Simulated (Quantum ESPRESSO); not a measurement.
# Carriers in C

Aim: where do the bands of C have their extrema, how heavy are electrons and holes, and what Seebeck coefficient follows?

Program: Quantum ESPRESSO 7.5. Level of theory: DFT PBEsol, scalar-relativistic, plane waves, GBRV ultrasoft pseudopotentials. Results are calculated unless marked as measured.

## 1. The starting structure

It takes space group Fd-3m (No. 227, cubic). Conventional cell: a = 3.567 Å, b = 3.567 Å, c = 3.567 Å, α = 90.00°, β = 90.00°, γ = 90.00°. Nearest to C lie 4 C at 1.54 Å.

As a file:

```cif
data_structure
_symmetry_space_group_name_H-M 'P 1'
_symmetry_Int_Tables_number 1
_cell_length_a 2.5222
_cell_length_b 2.5222
_cell_length_c 2.5222
_cell_angle_alpha 60.000
_cell_angle_beta 60.000
_cell_angle_gamma 60.000
_cell_volume 11.35
loop_
_atom_site_label
_atom_site_type_symbol
_atom_site_fract_x
_atom_site_fract_y
_atom_site_fract_z
_atom_site_occupancy
C1 C 0.00000 0.00000 0.00000 1
C2 C 0.25000 0.25000 0.25000 1
```

## 2. A first look on a coarse mesh

A coarse mesh with broad smearing shows cheaply whether there is a gap and how far the cell is from rest. The later settings follow from it.

Contents of probe.in:

```
&CONTROL
  calculation = 'scf'
  prefix      = 'x'
  outdir      = './tmp'
  pseudo_dir  = './pseudo'
  tprnfor     = .true.
  tstress     = .true.
  verbosity   = 'high'
/
&SYSTEM
  ibrav       = 0
  nat         = 2
  ntyp        = 1
  ecutwfc     = 45.0
  ecutrho     = 270.0
  occupations = 'smearing'
  smearing    = 'gaussian'
  degauss     = 0.01
/
&ELECTRONS
  conv_thr         = 1.0d-07
  mixing_beta      = 0.7
  electron_maxstep = 100
/
ATOMIC_SPECIES
 C      12.0110  C.upf
CELL_PARAMETERS angstrom
     0.000000000    1.783500000    1.783500000
     1.783500000    0.000000000    1.783500000
     1.783500000    1.783500000    0.000000000
ATOMIC_POSITIONS crystal
 C      0.000000000   0.000000000   0.000000000
 C      0.250000000   0.250000000   0.250000000
K_POINTS automatic
 8 8 8 0 0 0
```

On the command line:

```
> OMP_NUM_THREADS=1 mpirun -n 8 pw.x -nk 8 -in probe.in > probe.out
```

What it wrote:

```text
Program PWSCF v.7.5

     This program is part of the open-source Quantum ESPRESSO suite
     for quantum simulation of materials; please cite
         "P. Giannozzi et al., J. Phys.:Condens. Matter 21 395502 (2009);
         "P. Giannozzi et al., J. Phys.:Condens. Matter 29 465901 (2017);
         "P. Giannozzi et al., J. Chem. Phys. 152 154105 (2020);
     in publications or presentations arising from this work. More details at

     Message from routine setup:
     using ibrav=0 with symmetry is DISCOURAGED, use correct ibrav instead

     G-vector sticks info
     --------------------
     sticks:   dense  smooth     PW     G-vecs:    dense   smooth      PW
     Sum         421     283     91                 5769     3119     609

     Using Slab Decomposition

     bravais-lattice index     =            0
     lattice parameter (alat)  =       4.7664  a.u.
     unit-cell volume          =      76.5678 (a.u.)^3
     number of atoms/cell      =            2
     number of atomic types    =            1
     number of electrons       =         8.00
     number of Kohn-Sham states=            8
     kinetic-energy cutoff     =      45.0000  Ry
     charge density cutoff     =     270.0000  Ry
     scf convergence threshold =      1.0E-07
     mixing beta               =       0.7000
     number of iterations used =            8  plain     mixing
     Exchange-correlation= SLA  PW   PSX  PSC
                           (   1   4  10   8   0   0   0)

     celldm(1)=   4.766362  celldm(2)=   0.000000  celldm(3)=   0.000000
     celldm(4)=   0.000000  celldm(5)=   0.000000  celldm(6)=   0.000000

     crystal axes: (cart. coord. in units of alat)
               a(1) = (   0.000000   0.707107   0.707107 )
               a(2) = (   0.707107   0.000000   0.707107 )
               a(3) = (   0.707107   0.707107   0.000000 )

     reciprocal axes: (cart. coord. in units 2 pi/alat)
               b(1) = ( -0.707107  0.707107  0.707107 )
               b(2) = (  0.707107 -0.707107  0.707107 )
               b(3) = (  0.707107  0.707107 -0.707107 )

     PseudoPot. # 1 for C  read from file:
     ./pseudo/C.upf
     Pseudo is Ultrasoft + core correction, Zval =  4.0
     Using radial grid of  721 points,  4 beta functions with:
                l(1) =   0
                l(2) =   0
                l(3) =   1
                l(4) =   1
     Q(r) pseudized with  8 coefficients,  rinner =    1.100   1.100   1.100

     atomic species   valence    mass     pseudopotential
     C                 4.00    12.01100     C ( 1.00)

     48 Sym. Ops., with inversion, found (24 have fractional translation)

                                    s                        frac. trans.

      isym =  1     identity

 cryst.   s( 1) = (     1          0          0      )
                  (     0          1          0      )
                  (     0          0          1      )

 cart.    s( 1) = (  1.0000000 -0.0000000  0.0000000 )
                  ( -0.0000000  1.0000000  0.0000000 )
                  ( -0.0000000  0.0000000  1.0000000 )

      isym =  2     180 deg rotation - cart. axis [0,0,1]

 cryst.   s( 2) = (     0          1         -1      )
                  (     1          0         -1      )
                  (     0          0         -1      )

 cart.    s( 2) = ( -1.0000000  0.0000000  0.0000000 )
                  (  0.0000000 -1.0000000  0.0000000 )
                  (  0.0000000 -0.0000000  1.0000000 )

      isym =  3     180 deg rotation - cart. axis [0,1,0]

 cryst.   s( 3) = (     0         -1          1      )
                  (     0         -1          0      )
                  (     1         -1          0      )

 cart.    s( 3) = ( -1.0000000 -0.0000000 -0.0000000 )
                  (  0.0000000  1.0000000 -0.0000000 )
                  (  0.0000000  0.0000000 -1.0000000 )

      isym =  4     180 deg rotation - cart. axis [1,0,0]

 cryst.   s( 4) = (    -1          0          0      )
                  (    -1          0          1      )
                  (    -1          1          0      )

 cart.    s( 4) = (  1.0000000  0.0000000 -0.0000000 )
                  ( -0.0000000 -1.0000000 -0.0000000 )
                  ( -0.0000000 -0.0000000 -1.0000000 )

      isym =  5     180 deg rotation - cart. axis [1,1,0]

 cryst.   s( 5) = (    -1          0          1      )    f =( -0.2500000 )
                  (     0         -1          1      )       ( -0.2500000 )
                  (     0          0          1      )       ( -0.2500000 )

 cart.    s( 5) = ( -0.0000000  1.0000000 -0.0000000 )    f =( -0.3535534 )
                  (  1.0000000 -0.0000000 -0.0000000 )       ( -0.3535534 )
                  (  0.0000000 -0.0000000 -1.0000000 )       ( -0.3535534 )

      isym =  6     180 deg rotation - cart. axis [1,-1,0]

 cryst.   s( 6) = (     0         -1          0      )    f =( -0.2500000 )
                  (    -1          0          0      )       ( -0.2500000 )
                  (     0          0         -1      )       ( -0.2500000 )

 cart.    s( 6) = (  0.0000000 -1.0000000 -0.0000000 )    f =( -0.3535534 )
                  ( -1.0000000  0.0000000 -0.0000000 )       ( -0.3535534 )
                  ( -0.0000000  0.0000000 -1.0000000 )       ( -0.3535534 )

      isym =  7      90 deg rotation - cart. axis [0,0,-1]

 cryst.   s( 7) = (     0          1          0      )    f =( -0.2500000 )
                  (     0          1         -1      )       ( -0.2500000 )
                  (    -1          1          0      )       ( -0.2500000 )

 cart.    s( 7) = (  0.0000000  1.0000000  0.0000000 )    f =( -0.3535534 )
                  ( -1.0000000 -0.0000000  0.0000000 )       ( -0.3535534 )
                  ( -0.0000000 -0.0000000  1.0000000 )       ( -0.3535534 )

      isym =  8      90 deg rotation - cart. axis [0,0,1]

 cryst.   s( 8) = (     1          0         -1      )    f =( -0.2500000 )
                  (     1          0          0      )       ( -0.2500000 )
                  (     1         -1          0      )       ( -0.2500000 )

 cart.    s( 8) = ( -0.0000000 -1.0000000  0.0000000 )    f =( -0.3535534 )
                  (  1.0000000  0.0000000  0.0000000 )       ( -0.3535534 )
                  (  0.0000000  0.0000000  1.0000000 )       ( -0.3535534 )

      isym =  9     180 deg rotation - cart. axis [1,0,1]

 cryst.   s( 9) = (    -1          1          0      )    f =( -0.2500000 )
[...]
cart.    s( 9) = (  0.0000000  0.0000000  1.0000000 )    f =( -0.3535534 )
[...]
k = 0.3536 0.1768-0.1768 (   390 PWs)   bands (ev):

    -4.7839   4.1785   9.7811  10.1204  20.2488  23.3642  23.3832  26.6723

     occupation numbers
     1.0000   1.0000   1.0000   1.0000   0.0000   0.0000   0.0000   0.0000

          k =-0.2652-0.4419 0.4419 (   389 PWs)   bands (ev):

[...]
occupation numbers
[...]
k =-0.1768-0.3536 0.3536 (   392 PWs)   bands (ev):

[...]
occupation numbers
[...]
k =-0.0884-0.2652 0.2652 (   389 PWs)   bands (ev):

[...]
occupation numbers
[...]
k = 0.0000-0.1768 0.1768 (   381 PWs)   bands (ev):

[...]
occupation numbers
[...]
k = 0.3536 0.0000 0.0000 (   375 PWs)   bands (ev):

[...]
occupation numbers
[...]
k = 0.4419 0.0884-0.0884 (   393 PWs)   bands (ev):

[...]
occupation numbers
[...]
k =-0.1768-0.5303 0.5303 (   395 PWs)   bands (ev):

[...]
occupation numbers
[...]
k =-0.0884-0.4419 0.4419 (   394 PWs)   bands (ev):

[...]
occupation numbers
[...]
k = 0.0000-0.3536 0.3536 (   399 PWs)   bands (ev):

[...]
k = 0.5303-0.0000 0.0000 (   387 PWs)   bands (ev):

[...]
k =-0.0884-0.6187 0.6187 (   391 PWs)   bands (ev):

[...]
k = 0.0000-0.5303 0.5303 (   391 PWs)   bands (ev):

[...]
k =-0.7071 0.0000 0.0000 (   388 PWs)   bands (ev):

[...]
k = 0.3536 0.1768 0.0000 (   387 PWs)   bands (ev):

[...]
occupation numbers
[...]
k =-0.2652-0.4419 0.6187 (   393 PWs)   bands (ev):

[...]
occupation numbers
[...]
k =-0.1768-0.3536 0.5303 (   384 PWs)   bands (ev):

[...]
occupation numbers
[...]
k =-0.1768-0.5303 0.7071 (   397 PWs)   bands (ev):

[...]
occupation numbers
[...]
k =-0.0884-0.4419 0.6187 (   390 PWs)   bands (ev):

    -0.3832   2.1512   4.8486   6.9227  20.7289  24.0932  25.8367  28.2213

     occupation numbers
     1.0000   1.0000   1.0000   1.0000   0.0000   0.0000   0.0000   0.0000

          k = 0.0000-0.3536 0.5303 (   391 PWs)   bands (ev):

    -1.1821   2.9241   4.3790   7.8080  21.5657  24.0201  26.3450  27.8306

     occupation numbers
     1.0000   1.0000   1.0000   1.0000   0.0000   0.0000   0.0000   0.0000

          k =-0.7071 0.1768-0.0000 (   392 PWs)   bands (ev):

     0.9060   0.9060   5.9511   5.9511  20.0667  20.0667  28.8505  28.8505

     occupation numbers
     1.0000   1.0000   1.0000   1.0000   0.0000   0.0000   0.0000   0.0000

          k =-0.7071 0.3536 0.0000 (   396 PWs)   bands (ev):

     1.3783   1.3783   4.9146   4.9146  23.7900  23.7900  25.6312  25.6312

     occupation numbers
     1.0000   1.0000   1.0000   1.0000   0.0000   0.0000   0.0000   0.0000

     the Fermi energy is    16.0848 ev

!    total energy              =     -22.94741471 Ry
     estimated scf accuracy    <          7.8E-09 Ry
     smearing contrib. (-TS)   =      -0.00000000 Ry
     internal energy E=F+TS    =     -22.94741471 Ry

     The total energy is F=E-TS. E is the sum of the following terms:
     one-electron contribution =       8.04782286 Ry
     hartree contribution      =       1.89865599 Ry
     xc contribution           =      -7.32106921 Ry
     ewald contribution        =     -25.57282435 Ry

     convergence has been achieved in   5 iterations

     Forces acting on atoms (cartesian axes, Ry/au):

     atom    1 type  1   force =     0.00000000   -0.00000000    0.00000000
     atom    2 type  1   force =     0.00000000    0.00000000   -0.00000000
     The non-local contrib.  to forces
     atom    1 type  1   force =     0.00000000   -0.00000000   -0.00000000
     atom    2 type  1   force =    -0.00000000   -0.00000000    0.00000000
     The ionic contribution  to forces
     atom    1 type  1   force =     0.00000000    0.00000000    0.00000000
     atom    2 type  1   force =     0.00000000   -0.00000000    0.00000000
     The local contribution  to forces
     atom    1 type  1   force =     0.00000000    0.00000000    0.00000000
     atom    2 type  1   force =     0.00000000   -0.00000000   -0.00000000
     The core correction contribution to forces
     atom    1 type  1   force =    -0.00000000   -0.00000000   -0.00000000
     atom    2 type  1   force =     0.00000000    0.00000000   -0.00000000
     The Hubbard contrib.    to forces
     atom    1 type  1   force =     0.00000000    0.00000000    0.00000000
     atom    2 type  1   force =     0.00000000    0.00000000    0.00000000
     The SCF correction term to forces
     atom    1 type  1   force =    -0.00000000   -0.00000000   -0.00000000
     atom    2 type  1   force =     0.00000000    0.00000000   -0.00000000

     Total force =     0.000000     Total SCF correction =     0.000000

     Computing stress (Cartesian axis) and pressure

          total   stress  (Ry/bohr**3)                   (kbar)     P=      -47.68
  -0.00032411  -0.00000000  -0.00000000          -47.68       -0.00       -0.00
  -0.00000000  -0.00032411  -0.00000000           -0.00      -47.68       -0.00
  -0.00000000  -0.00000000  -0.00032411           -0.00       -0.00      -47.68

     kinetic stress (kbar)  17040.04      0.00     -0.00
                               -0.00  17040.04     -0.00
                               -0.00     -0.00  17040.04

     local   stress (kbar)  -1170.52      0.00      0.00
                                0.00  -1170.52      0.00
                                0.00      0.00  -1170.52

     nonloc. stress (kbar)   3584.33     -0.00      0.00
                               -0.00   3584.33      0.00
                                0.00      0.00   3584.33

     hartree stress (kbar)   1215.92      0.00      0.00
                                0.00   1215.92     -0.00
                                0.00     -0.00   1215.92

     exc-cor stress (kbar)  -3812.72     -0.00      0.00
                               -0.00  -3812.72      0.00
                                0.00      0.00  -3812.72

     corecor stress (kbar)   -527.55      0.00      0.00
                                0.00   -527.55      0.00
                                0.00      0.00   -527.55

     ewald   stress (kbar) -16377.18     -0.00     -0.00
                               -0.00 -16377.18      0.00
                               -0.00      0.00 -16377.18

     hubbard stress (kbar)      0.00      0.00      0.00
                                0.00      0.00      0.00
                                0.00      0.00      0.00

     DFT-D   stress (kbar)      0.00      0.00      0.00
[...]
XDM     stress (kbar)      0.00      0.00      0.00
[...]
dft-nl  stress (kbar)      0.00      0.00      0.00
                                0.00      0.00      0.00
                                0.00      0.00      0.00

     TS-vdW  stress (kbar)      0.00      0.00      0.00
                                0.00      0.00      0.00
                                0.00      0.00      0.00

     MDB     stress (kbar)      0.00      0.00      0.00
                                0.00      0.00      0.00
                                0.00      0.00      0.00

     3D-RISM stress (kbar)      0.00      0.00      0.00
                                0.00      0.00      0.00
                                0.00      0.00      0.00

     Writing all to output data dir ./tmp/x.save/ :
     XML data file, charge density, pseudopotentials, collected wavefunctions

   JOB DONE.
```

It took 0.98 s on 8 MPI ranks of Arm Neoverse V1, shared host; peak memory 0.08 GiB; 7.1 s of CPU time.

A gap read on the k-mesh alone can miss the band edges.

Numbers from this step:

```yaml
free_energy: -312.2155 eV
energy_per_atom: -156.1077 eV
volume_per_atom: 5.673 Å³
pressure: -4.768 GPa
gap_on_the_ground_state_mesh: 4.012 eV
```

The cell starts stretched (-4.8 GPa), and the mesh shows a gap of 4.01 eV.

[end of part 1 of 5]

[Launcher and loader lines and one remark on files are left out of these logs.]

[Logs are printed without paths, hosts, clocks, repeated set-up lines and the standing remarks that a program may print on its own settings, such as how far it seeks lower states.]

[Hosts, paths, dates, database ids (printed as entryN), source tags and the programs' standing remarks are cut or masked in the printed files.]
